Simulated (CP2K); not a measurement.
# NEXAFS of 2-methylimidazole from linear-response TDDFT

Where do the core excitations of 2-methylimidazole lie (C K edge), and which settings decide that?

Program: CP2K 2026.2. Level of theory: linear-response TDDFT with core-valence separation, all-electron GAPW. Results are calculated unless marked as measured.

### Step 1. The structure

Bond lengths: C1–C2 1.481 Å, C2–N3 1.317 Å, N3–C4 1.370 Å, C4–C5 1.373 Å, C2–N6 1.373 Å, C5–N6 1.367 Å, C1–H7 1.094 Å, C1–H8 1.094 Å, C1–H9 1.094 Å, C4–H10 1.082 Å, C5–H11 1.080 Å, N6–H12 1.011 Å. Angles: C1–C2–N3 126.9°, C1–C2–N6 122.3°, N3–C2–N6 110.7°, C2–C1–H7 110.6°, C2–C1–H8 110.6°, C2–C1–H9 110.6°, H7–C1–H8 108.1°, H7–C1–H9 108.1°, H8–C1–H9 108.6°, C2–N3–C4 105.8°, N3–C4–C5 110.7°, N3–C4–H10 121.3°, C5–C4–H10 128.0°, C4–C5–N6 105.0°.

### Step 2. Relaxing the start structure

The start structure is a rough guess, built from the bonding pattern.

File run.inp:

```
&GLOBAL
  PROJECT mol
  RUN_TYPE GEO_OPT
  PRINT_LEVEL LOW
  PREFERRED_DIAG_LIBRARY SCALAPACK
&END GLOBAL
&MOTION
  &GEO_OPT
    OPTIMIZER BFGS
    MAX_ITER 60
    MAX_FORCE 6.0E-4
    MAX_DR 6.0E-3
    RMS_DR 3.0E-3
  &END GEO_OPT
&END MOTION
&FORCE_EVAL
  &DFT
    BASIS_SET_FILE_NAME BASIS_MOLOPT_UZH
    POTENTIAL_FILE_NAME POTENTIAL_UZH
    CHARGE 0
    &MGRID
      CUTOFF 320
      REL_CUTOFF 40
    &END MGRID
    &SCF
      EPS_SCF 1.0E-6
      MAX_SCF 60
    &END SCF
    &XC
      &XC_FUNCTIONAL PBE
      &END XC_FUNCTIONAL
    &END XC
  &END DFT
  &SUBSYS
    &CELL
      ABC 12 12 12
      PERIODIC XYZ
    &END CELL
    &TOPOLOGY
      &CENTER_COORDINATES
      &END CENTER_COORDINATES
    &END TOPOLOGY
    &COORD
      C     1.851000    0.026400    0.368000
      C     0.383600    0.139600    0.203300
      N    -0.422400    0.965800    0.836500
      C    -1.678200    0.703000    0.354900
      C    -1.638100   -0.297400   -0.585300
      N    -0.320000   -0.648400   -0.673500
      H     2.211500    0.742400    1.113000
      H     2.361900    0.232200   -0.577600
      H     2.124800   -0.979300    0.701400
      H    -2.542200    1.248400    0.711400
      H    -2.405600   -0.773100   -1.178100
      H     0.073700   -1.359400   -1.274000
    &END COORD
    &KIND C
      BASIS_SET TZV2P-MOLOPT-PBE-GTH-q4
      POTENTIAL GTH-PBE-q4
    &END KIND
    &KIND N
      BASIS_SET TZV2P-MOLOPT-PBE-GTH-q5
      POTENTIAL GTH-PBE-q5
    &END KIND
    &KIND H
      BASIS_SET TZV2P-MOLOPT-PBE-GTH-q1
      POTENTIAL GTH-PBE-q1
    &END KIND
  &END SUBSYS
&END FORCE_EVAL
```

Started as:

```sh
> OMP_NUM_THREADS=2 cp2k.psmp -i run.inp -o run.out
```

Numbers of over 12 decimals in the logs are rounded to 6 here.

Output:

```text
 [... set-up and first SCF ...]
    17 DIIS/Diag.  0.82E-06    1.2     0.00000069       -46.2101792387 -4.62E-13
  *** SCF run converged in    17 steps ***
  Electronic density on regular grids:        -31.9999999999        0.0000000001
  Core density on regular grids:               31.9999999979       -0.0000000021
  Total charge density on r-space grids:       -0.0000000020
  Total charge density g-space grids:          -0.0000000020
  Overlap energy of the core charge distribution:               2.42209e-06
[...]
Total charge density on r-space grids:       -0.0000000021
  Total charge density g-space grids:          -0.0000000021
  Overlap energy of the core charge distribution:               2.16622e-06
  Self energy of the core charge distribution:               -111.459708
  Core Hamiltonian energy:                                     34.351110
  Hartree energy:                                              45.081994
  Exchange-correlation energy:                                -14.184599
  Total energy:                                               -46.211201
 ENERGY| Total FORCE_EVAL ( QS ) energy [hartree]            -46.211201
```

Run time: 2.6 min. Hardware: 2 threads of Arm Neoverse V1, shared host; peak memory 1 GiB; 4.4 min of CPU time.

The optimisation converged. Bond lengths (Å): C1–C2 1.492, C2–N3 1.327, C2–N6 1.376, N3–C4 1.382, C4–C5 1.376, C5–N6 1.384, C–H 1.083 to 1.101, N–H 1.014.

### Step 3. C K edge, PBEh(45%), aug-cc-pVDZ

One atom of each bonding pattern is excited: C1 (bonded to C and 3 H), C2 (bonded to C and 2 N), C4 (bonded to C, N and H) and C5 (bonded to C, N and H).

File run.inp:

```
&GLOBAL
  PROJECT mol
  RUN_TYPE ENERGY
  PRINT_LEVEL LOW
  PREFERRED_DIAG_LIBRARY SCALAPACK
&END GLOBAL
&FORCE_EVAL
  &DFT
    BASIS_SET_FILE_NAME EMSL_BASIS_SETS
    POTENTIAL_FILE_NAME POTENTIAL
    AUTO_BASIS RI_XAS MEDIUM
    CHARGE 0
    &MGRID
      CUTOFF 300
      REL_CUTOFF 50
      NGRIDS 5
    &END MGRID
    &QS
      METHOD GAPW
    &END QS
    &POISSON
      PERIODIC NONE
      PSOLVER WAVELET
    &END POISSON
    &SCF
      SCF_GUESS ATOMIC
      EPS_SCF 1.0E-07
      MAX_SCF 60
    &END SCF
    &XC
      &XC_FUNCTIONAL
        &HYB_GGA_XC_PBEH
          _BETA 0.45
        &END HYB_GGA_XC_PBEH
      &END XC_FUNCTIONAL
      &HF
        FRACTION 0.45
        &MEMORY
          MAX_MEMORY 4800
        &END MEMORY
      &END HF
    &END XC
    &XAS_TDP
      &DONOR_STATES
        DEFINE_EXCITED BY_INDEX
        ATOM_LIST 1 2 4 5
        STATE_TYPES 1s 1s 1s 1s
        N_SEARCH 6
        LOCALIZE
      &END DONOR_STATES
      TAMM_DANCOFF T
      N_EXCITED 30
      GRID C 150 200
      &KERNEL
        RI_REGION 3
        &XC_FUNCTIONAL
          &HYB_GGA_XC_PBEH
            _BETA 0.45
          &END HYB_GGA_XC_PBEH
        &END XC_FUNCTIONAL
        &EXACT_EXCHANGE
          FRACTION 0.45
        &END EXACT_EXCHANGE
      &END KERNEL
    &END XAS_TDP
    &LOCALIZE
    &END LOCALIZE
  &END DFT
  &SUBSYS
    &CELL
      ABC 13 13 13
      PERIODIC NONE
    &END CELL
    &TOPOLOGY
      &CENTER_COORDINATES
      &END CENTER_COORDINATES
    &END TOPOLOGY
    &COORD
      C     1.868788    0.017846    0.365743
      C     0.391069    0.125215    0.193312
      N    -0.412940    0.959790    0.840285
      C    -1.685680    0.708004    0.363812
      C    -1.661511   -0.287954   -0.585482
      N    -0.329428   -0.651690   -0.684025
      H     2.182567    0.749866    1.116859
      H     2.408202    0.229227   -0.570014
      H     2.173453   -0.982609    0.708240
      H    -2.544321    1.260592    0.730704
      H    -2.433203   -0.759691   -1.181783
      H     0.043002   -1.368597   -1.297651
    &END COORD
    &KIND C
      BASIS_SET aug-cc-pVDZ
      POTENTIAL ALL
    &END KIND
    &KIND N
      BASIS_SET aug-cc-pVDZ
      POTENTIAL ALL
    &END KIND
    &KIND H
      BASIS_SET aug-cc-pVDZ
      POTENTIAL ALL
    &END KIND
  &END SUBSYS
&END FORCE_EVAL
```

Output:

```text
[banner, memory and clock lines left out]
 [... set-up lines ...]
 [... banner ...]
 TOTAL NUMBERS AND MAXIMUM NUMBERS
  Total number of            - Atomic kinds:                                   3
                             - Atoms:                                         12
                             - Shell sets:                                    78
                             - Shells:                                        84
                             - Primitive Cartesian functions:                144
                             - Cartesian basis functions:                    204
                             - Spherical basis functions:                    192
  Maximum angular momentum of the orbital basis functions:                     2
 SCF PARAMETERS         Density guess:                                    ATOMIC
                        max_scf:                                              60
                        max_scf_history:                                       0
                        max_diis:                                              4
                        eps_scf:                                        1.00E-07
                        eps_scf_history:                                0.00E+00
                        eps_diis:                                       1.00E-01
                        eps_eigval:                                     1.00E-05
                        level_shift [a.u.]:                             0.000000
                        Mixing method:                           DIRECT_P_MIXING
                        No outer SCF
 Extrapolation method: initial_guess
 Number of electrons:                                                         44
 Number of occupied orbitals:                                                 22
 Number of molecular orbitals:                                                22
 Number of orbital functions:                                                192
 Number of independent orbital functions:                                    192
 SCF WAVEFUNCTION OPTIMIZATION
  Step     Update method      Time    Convergence         Total energy    Change
     1 P_Mix/Diag. 0.40E+00   16.7     0.54477179      -267.2330244363 -2.67E+02
     2 P_Mix/Diag. 0.40E+00    3.4     0.32171838      -266.2204493065  1.01E+00
     3 P_Mix/Diag. 0.40E+00    3.4     0.19496735      -265.7585644170  4.62E-01
     4 P_Mix/Diag. 0.40E+00    3.3     0.11567804      -265.5373832790  2.21E-01
     5 P_Mix/Diag. 0.40E+00    3.4     0.06881026      -265.4254722988  1.12E-01
     6 DIIS/Diag.  0.43E-02    3.4     0.06740542      -265.3660305223  5.94E-02
     7 DIIS/Diag.  0.11E-02    3.4     0.00043620      -265.2883023289  7.77E-02
     8 DIIS/Diag.  0.82E-03    3.4     0.00225452      -265.2883039785 -1.65E-06
     9 DIIS/Diag.  0.76E-03    3.4     0.00057541      -265.2883066136 -2.64E-06
    10 DIIS/Diag.  0.15E-03    3.5     0.00017681      -265.2883071415 -5.28E-07
    11 DIIS/Diag.  0.54E-04    3.3     0.00002274      -265.2883071774 -3.59E-08
    12 DIIS/Diag.  0.14E-04    3.3     0.00000654      -265.2883071802 -2.84E-09
    13 DIIS/Diag.  0.42E-05    3.3     0.00000318      -265.2883071804 -2.40E-10
    14 DIIS/Diag.  0.33E-05    3.4     0.00000212      -265.2883071805 -2.85E-11
    15 DIIS/Diag.  0.94E-06    3.3     0.00000039      -265.2883071805 -7.50E-12
    16 DIIS/Diag.  0.33E-06    3.3     0.00000017      -265.2883071805 -8.53E-13
    17 DIIS/Diag.  0.20E-06    3.3     0.00000010      -265.2883071805 -1.71E-13
    18 DIIS/Diag.  0.71E-07    3.3     0.00000002      -265.2883071805  6.25E-13
  *** SCF run converged in    18 steps ***
  Electronic density on regular grids:        -32.7783476167       11.2216523833
  Core density on regular grids:               44.0000000000       -0.0000000000
  Hard and soft densities (Lebedev):         -228.0431118585     -216.8214591543
  Total Rho_soft + Rho1_hard - Rho1_soft      -44.0000003209
  Total charge density (r-space):              -0.0000003209
  Total Rho_soft + Rho0_soft (g-space):        -0.0000003843
  Overlap energy of the core charge distribution:               7.28139e-06
  Self energy of the core charge distribution:               -220.512984
  Core Hamiltonian energy:                                    -41.189539
  Hartree energy:                                              83.867356
  Exchange-correlation energy:                                 -8.674958
  Hartree-Fock Exchange energy:                               -16.225642
  GAPW| Exc from hard and soft atomic rho1:                   -12.565637
  GAPW| local Eh = 1 center integrals:                        -49.986911
  Total energy:                                              -265.288307
  !===========================================================================!
  !                              XAS TDP                                      !
  !    Starting TDDFPT driven X-rays absorption spectroscopy calculations     !
  !===========================================================================!
  # Create and initialize the XAS_TDP environment
 LOCALIZE| The spread relative to a set of orbitals is computed
 LOCALIZE| Orbitals to be localized: Those with index between          1 and        6
 LOCALIZE| Spread defined by the Berry phase operator
 LOCALIZE| Optimal unitary transformation generated by Jacobi algorithm
  XAS_TDP| Reference calculation: Restricted Closed-Shell Kohn-Sham
  XAS_TDP| Tamm-Dancoff Approximation (TDA): On
  XAS_TDP| Transition Dipole Representation: VELOCITY
  XAS_TDP| EPS_PGF_XAS: 1.0E-05 (= EPS_PGF_ORB)
  XAS_TDP| EPS_FILTER: 1.0E-10
  XAS_TDP| Radial Grid(s) Info: Kind,  na,  nr
                                   C, 150, 200
  XAS_TDP| RI Region's Radius:  3.00 Ang
  XAS_TDP| XC Kernel Functional(s) used for the kernel:
 [... set-up lines ...]
  XAS_TDP| Exact Exchange Kernel: Yes
  EXACT_EXCHANGE| Scale: 0.450
  EXACT_EXCHANGE| Potential : Coulomb
  EXACT_EXCHANGE| EPS_SCREENING: 1.0E-08
  XAS_TDP| Overlap matrix occupation:  1.00
  # Localizing core orbitals for better identification
    Spread Functional     sum_in -w_i ln(|z_in|^2)    sum_in w_i(1-|z_in|^2)
                          sum_in w_i(1-|z_in|^2)/n
    Initial Spread (Berry) :                 0.5442086447        0.5436577421
                                             0.0906096237
    Localization by iterative Jacobi rotation
    Localization  for spin   1 converged in      2 iterations
    Spread Functional     sum_in -w_i ln(|z_in|^2)    sum_in w_i(1-|z_in|^2)
                          sum_in w_i(1-|z_in|^2)/n
    Total Spread (Berry) :                   0.5355460839        0.5350142479
                                             0.0891690413
  # Diagonalize localized MOs wrt the KS matrix in the subspace of each excited
    atom for better donor state identification.
  # Assign the relevant subset of the    6  lowest energy MOs to excited atoms
                    Associated    Associated        Distance to   MO spread (Ang^2)
  Spin  MO index    atom index     atom kind    MO center (Ang)   -w_i ln(|z_ij|^2)
     1         3             2             C          8.234E-05           2.756E-02
     1         4             5             C          1.021E-04           2.757E-02
     1         5             4             C          5.243E-05           2.757E-02
     1         6             1             C          1.768E-05           2.757E-02
  # Integrating the xc kernel on the atomic grids ...
      Excited atom, natoms in RI_REGION:
                 1                    8
                 2                   10
                 4                    7
                 5                    8
  # Computing the RI 3-center Coulomb integrals ...
  # Computing the RI 3-center Exchange integrals for batch    1(/   2) of 2 atoms of kind: C
  # Start of calculations for donor state of type 1s for atom   2 of kind C
    The following localized MO(s) have been associated with the donor state(s)
    based on the overlap with the components of a minimal STO basis:
                                             Spin   MO index     overlap(sum)
                                                1          3          0.99576
    The next best overlap for spin 1 is 0.00000 for MO with index    1
    Mulliken population analysis retricted to the associated MO(s) yields:
                                                  Spin  MO index     charge
                                                     1         3      0.996
    Calculations done:
    First singlet XAS excitation energy (eV):                283.085739
  # Start of calculations for donor state of type 1s for atom   4 of kind C
    The following localized MO(s) have been associated with the donor state(s)
    based on the overlap with the components of a minimal STO basis:
                                             Spin   MO index     overlap(sum)
                                                1          5          0.98899
    The next best overlap for spin 1 is 0.00000 for MO with index    1
    Mulliken population analysis retricted to the associated MO(s) yields:
                                                  Spin  MO index     charge
                                                     1         5      0.989
    Calculations done:
    First singlet XAS excitation energy (eV):                282.549055
  # Computing the RI 3-center Exchange integrals for batch    2(/   2) of 2 atoms of kind: C
  # Start of calculations for donor state of type 1s for atom   1 of kind C
    The following localized MO(s) have been associated with the donor state(s)
    based on the overlap with the components of a minimal STO basis:
                                             Spin   MO index     overlap(sum)
                                                1          6          0.99087
    The next best overlap for spin 1 is 0.00000 for MO with index    1
    Mulliken population analysis retricted to the associated MO(s) yields:
                                                  Spin  MO index     charge
                                                     1         6      0.991
    Calculations done:
    First singlet XAS excitation energy (eV):                283.878153
  # Start of calculations for donor state of type 1s for atom   5 of kind C
    The following localized MO(s) have been associated with the donor state(s)
    based on the overlap with the components of a minimal STO basis:
                                             Spin   MO index     overlap(sum)
                                                1          4          0.99010
    The next best overlap for spin 1 is 0.00000 for MO with index    1
    Mulliken population analysis retricted to the associated MO(s) yields:
                                                  Spin  MO index     charge
                                                     1         4      0.990
    Calculations done:
    First singlet XAS excitation energy (eV):                282.710647
  !===========================================================================!
  !     End of TDDFPT driven X-rays absorption spectroscopy calculations      !
  !===========================================================================!
 ENERGY| Total FORCE_EVAL ( QS ) energy [hartree]           -265.288307
```

Elapsed: 93 s, on 2 threads; peak memory 2 GiB.

192 basis functions. The leading line of an atom is its first one with 35 % of the strongest within 2.5 eV of its lowest line over the strength cut. The first lines with a strength over 0.0015, states within 0.01 eV together:

```
                     atom  energy (eV)  states  strength, one atom
 C1 (bonded to C and 3 H)       283.88       1              0.0055
                                284.11       1              0.0101
                                284.88       1              0.0072
                                285.10       1              0.0163
                                285.19       1              0.0095
                                286.22       1              0.0015
                                286.53       1              0.0097
 C2 (bonded to C and 2 N)       283.09       1              0.0601
                                286.51       1              0.0022
                                287.30       1              0.0057
                                287.41       1              0.0022
                                288.14       1              0.0019
                                288.18       1              0.0052
                                288.53       1              0.0066
C4 (bonded to C, N and H)       282.55       1              0.0530
                                284.51       1              0.0051
                                284.71       1              0.0024
                                284.92       1              0.0042
                                285.79       2              0.0021
                                286.48       1              0.0023
                                286.87       1              0.0019
C5 (bonded to C, N and H)       282.71       1              0.0511
                                284.46       1              0.0099
                                285.29       1              0.0037
                                286.09       1              0.0025
                                286.54       1              0.0025
                                286.64       1              0.0055
                                286.90       1              0.0022
```

On this uncorrected scale the thresholds (GW2X ionisation energy less its shift, from the run below) lie at C1 286.1, C2 287.6, C4 286.1 and C5 286.6 eV; lines above them are discretised continuum.

Broadened with Gaussians of full width 0.5 eV, alike atoms added (oscillator strength per eV; rows of zeros left out):

```
E (eV)    sum     C1     C2     C4
282.00  0.004  0.000  0.000  0.004
282.25  0.046  0.000  0.000  0.037
282.50  0.158  0.000  0.003  0.097
282.75  0.190  0.000  0.032  0.064
283.00  0.153  0.000  0.104  0.010
283.25  0.088  0.000  0.084  0.000
283.50  0.019  0.002  0.017  0.000
283.75  0.014  0.013  0.001  0.000
284.00  0.028  0.025  0.000  0.001
284.25  0.034  0.017  0.000  0.005
284.50  0.038  0.007  0.000  0.013
284.75  0.043  0.021  0.000  0.015
285.00  0.064  0.050  0.000  0.010
285.25  0.057  0.045  0.000  0.005
285.50  0.023  0.013  0.000  0.004
285.75  0.014  0.004  0.001  0.005
286.00  0.016  0.004  0.001  0.005
286.25  0.028  0.011  0.002  0.006
286.50  0.049  0.023  0.005  0.007
286.75  0.057  0.028  0.004  0.009
287.00  0.078  0.038  0.006  0.020
287.25  0.115  0.055  0.014  0.024
287.50  0.113  0.053  0.011  0.016
287.75  0.057  0.019  0.005  0.010
288.00  0.028  0.005  0.010  0.005
288.25  0.050  0.010  0.018  0.011
288.50  0.100  0.023  0.020  0.028
288.75  0.105  0.029  0.022  0.028
289.00  0.078  0.021  0.027  0.016
289.25  0.062  0.012  0.031  0.010
289.50  0.060  0.015  0.026  0.015
289.75  0.053  0.010  0.015  0.024
290.00  0.039  0.004  0.010  0.019
290.25  0.042  0.006  0.022  0.010
```

(Continued in part 2 of 2.)

[Banner, clock and machine lines of the logs are left out without a mark of their own.]

[Logs are printed without paths, hosts, clocks, repeated set-up lines and the standing remarks that a program may print on its own settings, such as how far it seeks lower states.]

[Hosts, paths, dates, database ids (printed as entryN), source tags and the programs' standing remarks are cut or masked in the printed files.]
